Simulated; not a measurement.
## 2H-CrOSe 3 layers, 2H (AA'): dipole of the cell against applied field, fitted and tested on a withheld row

System: 2H-CrOSe 3 layers, 2H (AA'), 3 Se, 3 Cr and 3 O in the cell. Cell as run: a = 2.900, b = 2.900, c = 31.735 Å, angles 90.0, 90.0, 120.0°, 9 atoms. From the study “3-layer 2H-CrOSe (2H stacking) in a perpendicular field”.

Method: plane-wave DFT, r2SCAN-D4, built-in PAW; response to a field along the normal, atoms held. The program's warnings: dispersion switch in reach, vacuum below Fermi and xc potential rough in thin density. There is no gap over 0.03 eV, with or without the field. The main runs have no spin polarisation; a magnetic state could lie lower and would change these results. Spin-orbit coupling is left out.

The table, with one value held back:

| applied field (V/Å) | dipole of the cell (e·Å) |
| --- | --- |
| -0.3 | -0.3039 |
| -0.1 | -0.1798 |
| 0 | -0.1177 |
| 0.1 | ? |
| 0.5 | 0.1932 |

Fit the rows given and predict the dipole of the cell at applied field = 0.1 V/Å.

**Law.** In a weak field the induced dipole is proportional to the field, so the points should lie on a straight line whose intercept is the permanent dipole. In symbols, p = c0 + c1 F, with dipole of the cell in e·Å.

**Fit.** Least squares on 4 rows: the means are 0.025 for F and -0.10205 for the value; the sums about the means are Sxx = 0.3475 and Sxy = 0.215955. So c1 = Sxy/Sxx = 0.621453 and c0 = -0.10205 − c1 × 0.025 = -0.117586.

| applied field (V/Å) | computed | fit | computed − fit |
| --- | --- | --- | --- |
| -0.3 | -0.3039 | -0.30402 | 0.00012 |
| -0.1 | -0.1798 | -0.17973 | -0.00007 |
| 0 | -0.1177 | -0.11759 | -0.00011 |
| 0.5 | 0.1932 | 0.19314 | 0.00006 |

The slope, 0.621 e Å²/V, is the response of the cell; times 14.40 eV Å it is a polarisability volume α of 8.95 Å³. Over the cell's area of 7.282 Å², 4πα/A = 15.4 Å, which in a slab model is d (1 − 1/ε).

**Prediction.** At applied field = 0.1 V/Å the law predicts -0.05544 e·Å. The computed value is -0.0556 e·Å, 0.00016 below the prediction. The row lies between fitted rows, so this is an interpolation. The miss is 1.7 times the rms residual of the fit, 0.00010.

Wall times in the study that this comes from, which may hold more runs than are used here (r2SCAN-D4, CrSeO, 9 atoms, k-mesh 18×18×1, cutoff 500 eV), all on 4 threads of Arm Neoverse V1, shared host:

| run | runs | wall time |
| --- | --- | --- |
| SCF, bands and DOS | 2 | 83 to 86 s each |
| SCF and bands | 3 | 63 to 84 s each |

[Hosts, paths, dates, database ids (printed as entryN), source tags and the programs' standing remarks are cut or masked in the printed files.]

[Maps of the electrostatic potential energy from the program leave out the sawtooth potential of an applied field or a dipole correction, so their vacuum need not be flat; planar profiles and work functions include it.]
